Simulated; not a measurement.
# AsP (honeycomb bilayer): band edges against the vacuum level

Aim: where the band edges of AsP (honeycomb bilayer) lie below the vacuum, level by level.

Calculated with an electronic-structure code; density functionals and G0W0, plane waves, PAW, Coulomb interaction cut off across the vacuum.

## 1. Set-up

The cell holds 4 atoms: 2 P and 2 As. Cell: a = 3.429 Å, b = 3.429 Å, c = 34.600 Å, α = 90.0°, β = 90.0°, γ = 120.0°. Regions: layer 1 (PAs-hc), 2 atoms (1 P and 1 As); layer 2 (PAs-hc), 2 atoms (1 P and 1 As). Vacuum lies along c.

The structure was relaxed with PBE-D3(BJ). In the band run's own cell and settings the largest force is 0.11 eV/Å. The runs that relaxed it are not among those shown. The default PAW set here is soft_2. Its files were made with PBE. The Coulomb interaction is cut off across the vacuum.

## 2. PBE, 6×6×1 mesh

Levels along a band path, at the cheap level, show where the edges lie and whether the meshes to come will hold them.

This step: DFT, PBE, plane waves, PAW.

File input.yaml:

```yaml
crystal:
  lattice:
    - [3.4288969082, 0.0, 0.0]
    - [-1.7144484541, 2.9695118294, 0.0]
    - [0.0, 0.0, 34.6]
  atoms:
    - { symbol: P, position: [0.3333333333, 0.6666666667, 0.4559815714] }
    - { symbol: As, position: [0.6666666667, 0.3333333333, 0.417764162] }
    - { symbol: P, position: [0.3333333333, 0.6666666667, 0.582235838] }
    - { symbol: As, position: [0.6666666667, 0.3333333333, 0.5440271961] }
  periodic: [true, true, false]
kpoints:
  mp_grid: { grid: [6, 6, 1] }
  band_path:
    path:
      - [0, 0, 0]
      - [0.5, 0, 0]
      - [0.3333333333333, 0.3333333333333, 0]
      - [0, 0, 0]
    npoints: 10
hamiltonian:
  xc: pbe
scf:
  occupations: { method: fermi_dirac, width: 0.02 }
  n_extra_bands: 5
output:
  eigenvalues: true
  forces: true
  stress: true
  write_density: true
  write_potential: true
  elf: true
  volumetric_format: npy
```

The run is started by

```bash
$ dft run input.yaml --threads 4 --pin off --max-ram 17510MiB --backend cpu --events-out ev --progress --plain --runs-dir out
```

Numbers of over 12 decimals in the logs are rounded to 6 here.

Output:

```text
scf.n_extra_bands = 5 over 20 filled bands (N_el = 40.0): the run solves 25 bands
Engine: dft, aarch64-unknown-linux-gnu
Pseudopotentials: kind: paw
Pseudopotential: P, paw, valence charge 5, recommended cutoff 420 eV (normal), P.paw
Pseudopotential: As, paw, valence charge 15, recommended cutoff 420 eV (normal), As.paw
Functional definition: PBE
  parameter kappa = 0.804
  parameter beta = 0.066725
  exchange = pbe_x(kappa = kappa, mu = beta*pi^2/3)
  correlation = pbe_c(beta = beta)
Crystal: 4 atoms, lattice volume = 352.302 Å³
Basis set: ecut = 420 eV, 6859 PW (Γ), exchange–correlation on 48×48×480 points (8 copies of the dense FFT grid, shifted against one another)
Bands: 25, of which v1, the nominal top of the filled ones, is band 20 counted from 1 (19 counted from 0)
Symmetry: 6 space group operations
Space group: P3m1 (ITA 156), of the structure as read, at distance tolerance 7.1e-5 Å
k-points: 7 of 36 (time reversal used)
Non-local potential: P, projectors of the file, l = 0: 2, l = 1: 2, l = 2: 2
Non-local potential: As, projectors of the file, l = 0: 2, l = 1: 2, l = 2: 3, l = 3: 1
PAW form: soft (Blöchl's): semilocal exchange-correlation on the pseudo side does not see the compensation charge
PAW one-centre angular grid: P, 110 points (default); XC on 64 Gauss nodes
PAW one-centre angular grid: As, 590 points (default); XC on 64 Gauss nodes
Initial density: superposition of atomic densities (neutral atoms: chi_scale 0, normalization atom), corrected by the library's trained network
Initial wavefunctions: pseudopotential atomic-orbital guess
Functional: x = pbe(κ = 0.804, μ = 0.219515), c = pbe(β = 0.066725)
SCF iter   1: F=—  HF=-11223.333936 eV  |F-HF|=—  |Δ(HF+E_count)|=         —  Δρ=1.31e-3  dr2=1.23e-1  ethr=1.77e-3  ⟨swp⟩=13.0  Hψ=1243  notcnv=0
preconditioner: auto → Resta (q_TF=auto, 1.899 Å⁻¹)  ε∞=2.0  [insulator: Δε(μ)=0.886 eV  Ē_g=8.830 eV  σ=0.020 eV  W_gap=1.00  n_scr=20 (ndim 8)  ℏωp=8.8 eV  f_vac=0.721  D(μ)=0.00/eV (n_scr^D=0)  ε∞_Penn≈2.0  vacuum switching on, ρ_ref=5.7e-3 e/Å³]
SCF iter   2: F=—  HF=-11223.344474 eV  |F-HF|=—  |Δ(HF+E_count)|=   1.05e-2  Δρ=2.51e-3  dr2=2.55e-1  ethr=3.07e-4  ⟨swp⟩=4.1  Hψ=369  notcnv=0  defer=5
SCF iter   3: F=—  HF=-11223.320545 eV  |F-HF|=—  |Δ(HF+E_count)|=   2.39e-2  Δρ=9.53e-4  dr2=1.44e-2  ethr=3.07e-4  ⟨swp⟩=3.3  Hψ=243  notcnv=0  defer=6
SCF iter   4: F=—  HF=-11223.319947 eV  |F-HF|=—  |Δ(HF+E_count)|=   5.99e-4  Δρ=2.92e-4  dr2=1.98e-3  ethr=3.60e-5  ⟨swp⟩=3.0  Hψ=333  notcnv=0  defer=5
SCF iter   5: F=—  HF=-11223.319875 eV  |F-HF|=—  |Δ(HF+E_count)|=   7.13e-5  Δρ=1.90e-4  dr2=3.68e-4  ethr=4.95e-6  ⟨swp⟩=2.3  Hψ=253  notcnv=0  defer=5
SCF iter   6: F=—  HF=-11223.319885 eV  |F-HF|=—  |Δ(HF+E_count)|=   9.65e-6  Δρ=8.54e-5  dr2=2.73e-5  ethr=9.19e-7  ⟨swp⟩=2.1  Hψ=221  notcnv=0  defer=5
SCF iter   7: F=—  HF=-11223.319889 eV  |F-HF|=—  |Δ(HF+E_count)|=   3.69e-6  Δρ=2.39e-5  dr2=3.34e-6  ethr=6.83e-8  ⟨swp⟩=2.7  Hψ=299  notcnv=0  defer=5
SCF iter   8: F=—  HF=-11223.319890 eV  |F-HF|=—  |Δ(HF+E_count)|=   1.58e-6  Δρ=4.25e-6  dr2=1.10e-7  ethr=8.36e-9  ⟨swp⟩=2.7  Hψ=261  notcnv=0  defer=5
SCF iter   9: F=-11223.319890 eV  HF=-11223.319890 eV  |F-HF|=1.01e-8  |Δ(HF+E_count)|=   7.42e-8  Δρ=1.45e-6  dr2=1.09e-8  ethr=2.50e-10  ⟨swp⟩=19.7  Hψ=1751  notcnv=0
SCF 1 converged in 9 iterations: F = -11223.319890 eV  dr2 = 1.09e-8
[...]
NSCF: frozen V_eff on 31 k-points
SCF converged after 9 iterations
Free energy (F): -11223.319890 eV
Harris-Foulkes:  -11223.319890 eV  (|F-HF|=1.01e-8)
Internal energy: -11223.319890 eV  (E = F + TS)
E sigma→0 (E₀):  -11223.319890 eV
Fermi energy:    -4.736040 eV
--- Per-component energies (eV) ---
  E_band       = -1034.994716
  E_kinetic    = 343.123054
  E_local      = -89479.220521  (includes V_loc(G=0)·N_el)
  E_nonlocal   = -1272.735076
  E_hartree    = 44600.685910
  E_xc         = -279.763723
  E_vxc        = -277.645842  (∫ρ·V_xc dr)
  E_paw        = -4808.365477  (= ΣΔE_a)
  E_vpaw       = 450.115006  (= ΣTr[D̂ρ^β])
  E_aug_tail   = 0.000023  (compensation charges beyond the density's cutoff)
  E_ewald      = 39672.955919
  E_smearing   = -0.000000  (= −TS)
  E_closure    = 0.000000  (closes the sum)
  Σ components = -11223.319890   (vs F -11223.319890, Δ=0.00e0)
--- Forces (eV/Å), atoms counted from 1 ---
  atom   1  P      0.00000000     0.00000000    -0.09193073
  atom   2  As     0.00000000     0.00000000    -0.06616764
  atom   3  P      0.00000000     0.00000000     0.05160455
  atom   4  As     0.00000000     0.00000000     0.10645930
  max |Σ_I F_I| component: 3.45e-5 eV/Å
--- 2D stress c σ (N/m, compression-positive) ---
        2.025516       0.000000       0.000000
        0.000000       2.025516       0.000000
        0.000000       0.000000       0.000000
  P = ½ c Tr σ = 2.0255 N/m
--- Band table (eV; the first three rows and the last of 7) ---
  k-point 0: bands = [... 16 lower, -5.9523, -5.5582, -5.5582, -5.2029, -3.0719, -2.4619, -2.1789, -2.1789, ... 1 higher]
  k-point 1: bands = [... 16 lower, -6.7025, -6.6836, -6.2866, -5.1499, -3.3337, -2.8352, -1.4564 (-1.4563°), -1.1346, ... 1 higher]
  k-point 2: bands = [... 16 lower, -7.6320, -7.2329, -6.5653, -6.1746, -4.3211, -3.4178, -2.0130, -1.1501, ... 1 higher]
  k-point 6: bands = [... 16 lower, -8.1706, -8.1479, -7.3116, -7.2155, -4.2897, -3.1713, -1.4712, -1.3114, ... 1 higher]
  ° read free of the cell's end (the report's vacuum.weakly_bound_levels)
```

Elapsed: 3.8 s, on 4 threads of Arm Neoverse V2, shared host; peak memory 0.62 GiB.

Numbers from this step:

| Item | Value |
| --- | --- |
| filled bands | 20 |
| gap | 0.7667 eV |
| valence top at | k = (0.067, 0.067, 0.000) |
| conduction bottom at | k = (0.350, 0.000, 0.000) |
| least direct gap | 1.542 eV |
| cell height | 34.6 Å |
| thickness between outer atoms | 5.691 Å |
| ionisation potential (top face) | 5.534 eV |
| electron affinity (top face) | 4.767 eV |

The gap is indirect, with the least direct gap 0.78 eV higher.

The planar mean of the electrostatic potential energy by height above the sheet's middle:

```
height above the sheet's middle (Å)  planar mean of the electrostatic potential energy (eV)
                               -9.5                                                  -0.435
                               -9.0                                                  -0.435
                               -8.5                                                  -0.434
                               -8.0                                                  -0.435
                               -7.5                                                  -0.435
                               -7.0                                                  -0.435
                               -6.5                                                  -0.437
                               -6.0                                                  -0.445
                               -5.5                                                  -0.471
                               -5.0                                                  -0.569
                               -4.5                                                  -0.941
                               -4.0                                                   -2.41
                               -3.5                                                   -7.16
                               -3.0                                                   -8.01
                               -2.5                                                   -10.0
                               -2.0                                                   -14.1
                               -1.5                                                   -15.9
                               -1.0                                                   -9.20
                               -0.5                                                   -2.52
                                0.0                                                   -1.23
                                0.5                                                   -3.03
                                1.0                                                   -7.67
                                1.5                                                   -7.70
                                2.0                                                   -10.8
                                2.5                                                   -14.7
                                3.0                                                   -14.7
                                3.5                                                   -6.29
                                4.0                                                   -1.23
                                4.5                                                  0.0298
                                5.0                                                   0.333
                                5.5                                                   0.409
                                6.0                                                   0.428
                                6.5                                                   0.433
                                7.0                                                   0.434
                                7.5                                                   0.435
                                8.0                                                   0.434
                                8.5                                                   0.434
                                9.0                                                   0.435
                                9.5                                                   0.435
```

## 3. HSE06, 6×6×1 mesh

HSE06 mixes in a quarter of exact exchange at short range. Exchange couples all pairs of k points, which makes a full band path dear, so levels are read on the mesh and at chosen points.

This step: DFT, HSE06, plane waves, PAW.

File input.yaml:

```yaml
crystal:
  lattice:
    - [3.4288969082, 0.0, 0.0]
    - [-1.7144484541, 2.9695118294, 0.0]
    - [0.0, 0.0, 34.6]
  atoms:
    - { symbol: P, position: [0.3333333333, 0.6666666667, 0.4559815714] }
    - { symbol: As, position: [0.6666666667, 0.3333333333, 0.417764162] }
    - { symbol: P, position: [0.3333333333, 0.6666666667, 0.582235838] }
    - { symbol: As, position: [0.6666666667, 0.3333333333, 0.5440271961] }
  periodic: [true, true, false]
kpoints:
  mp_grid: { grid: [6, 6, 1] }
  band_path:
    path:
      - [0.0, 0.0, 0.0]
      - [0.5, 0.0, 0.0]
      - [0.3333333333, 0.3333333333, 0.0]
      - [0.0666666667, 0.0666666667, 0.0]
      - [0.35, 0.0, 0.0]
      - [0.25, 0.0, 0.0]
    npoints: 1
hamiltonian:
  xc: hse06
scf:
  occupations: { method: fixed }
  n_extra_bands: 5
output:
  eigenvalues: true
```

Output:

```text
[...]
davidson cushion auto → on  (no smearing: the cushion is to keep the highest requested band from converging to the state above it; pin scf.eigensolver.cushion to override)
Crystal: 4 atoms, lattice volume = 352.302 Å³
Basis set: ecut = 420 eV, 6859 PW (Γ)
Bands: 25, of which v1, the nominal top of the filled ones, is band 20 counted from 1 (19 counted from 0)
Symmetry: 6 space group operations
[...]
k-points: 7 of 36 (time reversal used)
[...]
SCF iter   1: F=—  HF=-11223.327637 eV  |F-HF|=—  |Δ(HF+E_count)|=         —  Δρ=1.31e-3  dr2=1.01e-1  ethr=1.77e-3  ⟨swp⟩=8.4  Hψ=830  notcnv=0
[...]
SCF iter   6: F=-11223.317174 eV  HF=-11223.317115 eV  |F-HF|=5.87e-5  |Δ(HF+E_count)|=   1.93e-4  Δρ=1.21e-4  dr2=4.26e-5  ethr=6.94e-7  ⟨swp⟩=3.6  Hψ=453  notcnv=0
SCF 1 stopped early in 6 iterations: F = -11223.317174 eV  dr2 = 4.26e-5
[...]
NSCF: frozen V_eff on 6 k-points
hybrid SCF converged: 2 outer / 14 inner (+6 warm-up), last move |dexx| = 1.12e-6 eV, tail = 5.02e-8 eV
Stability not checked: this state was not tested for a lower state beside it, because the functional holds exact exchange (a hybrid, or Hartree-Fock), whose exchange loop this test does not read (fock_operator; see scf.lower_state_search)
Free energy (F): -11226.429749 eV
Frozen-core exchange: fock
[...]
Internal energy: -11226.429749 eV  (E = F + TS)
E sigma→0 (E₀):  -11226.429749 eV
Fermi energy:    -5.580780 eV
[...]
--- Band table (eV; the first three rows and the last of 7) ---
  k-point 0: bands = [... 16 lower, -6.4340, -6.0181, -6.0181, -5.6098, -2.6583, -2.0385, -1.7905, -1.7905, ... 1 higher]
  k-point 1: bands = [... 16 lower, -7.2985, -7.2266, -6.8072, -5.5808, -3.0453, -2.5226, -0.9932, -0.7418, ... 1 higher]
  k-point 2: bands = [... 16 lower, -8.2786, -7.8565, -7.1244, -6.6947, -4.1352, -3.1865, -1.6807, -0.7849, ... 1 higher]
  k-point 6: bands = [... 16 lower, -8.9037, -8.8826, -7.9411, -7.8932, -4.1403, -2.9127, -1.0934, -0.8895, ... 1 higher]
  the weakly bound empty levels are not read free of the cell's end (exact_exchange)
```

The job ended after 94 s (4 threads; peak memory 4.7 GiB; 6 min of CPU time).

This step gave:

- gap: 1.369 eV
- valence top at: k = (0.067, 0.067, 0.000)
- conduction bottom at: k = (0.350, 0.000, 0.000)
- least direct gap: 2.219 eV
- cell height: 34.6 Å
- thickness between outer atoms: 5.691 Å
- ionisation potential (top face): 5.960 eV
- electron affinity (top face): 4.591 eV
- exact-exchange fraction: 0.25

The gap stands +0.60 eV against PBE.

## 4. G0W0@PBE, 230 bands, 6×6×1 mesh

Now the one-shot GW correction: screening in the RPA, then the self-energy of the levels asked for.

This step: G0W0 on PBE, plane waves, PAW.

input.yaml: that of step 3 with these lines changed.

```diff
@@ -13,17 +13,11 @@
   mp_grid: { grid: [6, 6, 1] }
-  band_path:
-    path:
-      - [0.0, 0.0, 0.0]
-      - [0.5, 0.0, 0.0]
-      - [0.3333333333, 0.3333333333, 0.0]
-      - [0.0666666667, 0.0666666667, 0.0]
-      - [0.35, 0.0, 0.0]
-      - [0.25, 0.0, 0.0]
-    npoints: 1
 hamiltonian:
-  xc: hse06
+  xc: pbe
 scf:
   occupations: { method: fixed }
-  n_extra_bands: 5
-output:
-  eigenvalues: true
+gw:
+  n_empty_bands: 210
+  ecut_chi: 41
+  qp_bands: [v2, c2]
+  qp_kpoints: band_edges
+  screening: { model: contour_deformation }
```

Output:

```text
[...]
Crystal: 4 atoms, lattice volume = 352.302 Å³
Basis set: ecut = 420 eV, 6859 PW (Γ)
Bands: 24, of which v1, the nominal top of the filled ones, is band 20 counted from 1 (19 counted from 0)
Symmetry: 6 space group operations
[...]
k-points: 7 of 36 (time reversal used)
[...]
1    22     -2.8347    -8.9340    -3.5553   -13.2159  0.7437    -2.0948    -2.1080  root
[...]
6    19     -7.3111   -16.1485     2.1781   -13.7834  0.7311    -7.4972    -7.4981  root
     6    20     -7.2151   -16.0731     2.3664   -13.5180  0.6924    -7.4005    -7.4039  root
     6    21     -4.2893    -7.2974    -3.1126   -10.8549  0.7551    -3.8405    -3.8444  root
     6    22     -3.1709    -7.5898    -3.4841   -11.6340  0.7390    -2.6006    -2.6108  root
[key lines of the parts left out:]
SCF converged after 8 iterations
Free energy (F): -11223.319908 eV
Fermi energy:    -5.149409 eV
```

It took 57 s on 4 threads; peak memory 2.1 GiB; 3.6 min of CPU time.

Numbers from this step:

```
bands summed                                 : 230
plane waves in the screening matrix          : 199
G0W0 gap on the mesh                         : 1.459 eV
k of the valence top                         : 0, 0.1667, 0
k of the conduction bottom                   : 0.3333, 0.3333, 0
starting gap on the mesh                     : 0.8287 eV
least direct G0W0 gap on the computed points : 2.595 eV
```

The gap on the mesh goes from 0.83 eV to 1.46 eV, a correction of +0.63 eV, though a band edge has moved to another state. The start differs from the 0.77 eV found before because this mesh misses an edge.

## 5. G0W0@PBE, 539 bands, 6×6×1 mesh

Another rung: the empty bands reach about as high as the screening cutoff, so the two stay in balance.

input.yaml: that of step 4 with these lines changed.

```diff
@@ -17,5 +17,6 @@
   occupations: { method: fixed }
+  convergence: { dr2_threshold: 1.0e-10 }
 gw:
-  n_empty_bands: 210
-  ecut_chi: 41
+  n_empty_bands: 519
+  ecut_chi: 75.0
   qp_bands: [v2, c2]
```

Output:

```text
[...]
Crystal: 4 atoms, lattice volume = 352.302 Å³
Basis set: ecut = 420 eV, 6859 PW (Γ)
Bands: 24, of which v1, the nominal top of the filled ones, is band 20 counted from 1 (19 counted from 0)
Symmetry: 6 space group operations
[...]
k-points: 7 of 36 (time reversal used)
[...]
1    22     -2.8352    -8.9340    -3.7985   -13.2159  0.7395    -2.3474    -2.3517  root
[...]
6    19     -7.3116   -16.1485     1.8863   -13.7835  0.7250    -7.7979    -7.7903  root
     6    20     -7.2156   -16.0732     2.0836   -13.5180  0.6882    -7.6835    -7.6871  root
     6    21     -4.2897    -7.2974    -3.2723   -10.8549  0.7526    -4.0031    -4.0046  root
     6    22     -3.1714    -7.5898    -3.6716   -11.6340  0.7363    -2.7942    -2.7988  root
[key lines of the parts left out:]
SCF converged after 11 iterations
Free energy (F): -11223.319908 eV
Fermi energy:    -5.149876 eV
```

Wall time 5.5 min (4 threads); peak memory 5.6 GiB; 21 min of CPU time.

Numbers from this step:

```yaml
bands_summed: 539
plane_waves_in_the_screening_matrix: 559
g0w0_gap_on_the_mesh: 1.604 eV
k_of_the_valence_top: 0, 0.1667, 0
k_of_the_conduction_bottom: 0.3333, 0.3333, 0
starting_gap_on_the_mesh: 0.8288 eV
least_direct_g0w0_gap_on_the_computed_points: 2.683 eV
```

Against the run with 6×6×1 mesh, 210 empty bands, screening to 41 eV, the gap moves by +0.15 eV.

## 6. Edges on one scale

Energies in eV below the vacuum level of the top face. Times are wall times on 4 threads of Arm Neoverse V2, shared host, good to a factor of about two.

```csv
level,mesh,ionisation potential,electron affinity,difference,time
PBE,6×6×1,5.53,4.77,0.77,3.8 s
HSE06,6×6×1,5.96,4.59,1.37,94 s
"G0W0@PBE, 230 bands",6×6×1,5.74,4.28,1.46,57 s
"G0W0@PBE, 539 bands",6×6×1,6.04,4.44,1.60,5.5 min
```

## 7. Results

- PBE: IP 5.53 eV, EA 4.77 eV
- HSE06: IP 5.96 eV, EA 4.59 eV
- G0W0@PBE, 539 bands (short of the band limit): IP 6.04 eV, EA 4.44 eV
- estimated G0W0 limit: IP 6.27 eV, EA 4.56 eV
- known limits: not at the basis limit; coarse mesh for a sheet; no spin-orbit coupling

**Reading.** From 230 to 539 bands the ionisation potential grows by +0.31 eV while the gap changes by +0.15 eV. A line in one over the bands estimates limits of 6.27 eV and 4.56 eV. The sheet has a dipole: the vacuum levels of its two faces differ (by 0.87 eV in one of the runs), so the bottom face's values shift. The 6×6×1 mesh misses a band edge: over a band path and the mesh of a run apart the PBE gap is 0.77 eV, so the G0W0 gap over the zone may lie about 0.06 eV below its value on the mesh. Absolute G0W0 levels, the valence edge above all, usually converge more slowly with bands than the gap, and all values hold for this one mesh. The mesh in the plane is coarse for a sheet; gap and any exciton binding can still move on denser ones. The many-body steps are scalar-relativistic: spin-orbit coupling is not in them.

[Paths, hosts, dates, memory and timing lines, banners, echoed tables and standing remarks are left out of the program output.]

[Logs are printed without paths, hosts, clocks, repeated set-up lines and the standing remarks that a program may print on its own settings, such as how far it seeks lower states.]

[Runs of the session that timed out or met a known fault of the program may be left out.]

[Cells called generated may have been cut or substituted from an entry of the Crystallography Open Database or the Materials Project.]

[Hosts, paths, dates, database ids (printed as entryN), source tags and the programs' standing remarks are cut or masked in the printed files.]
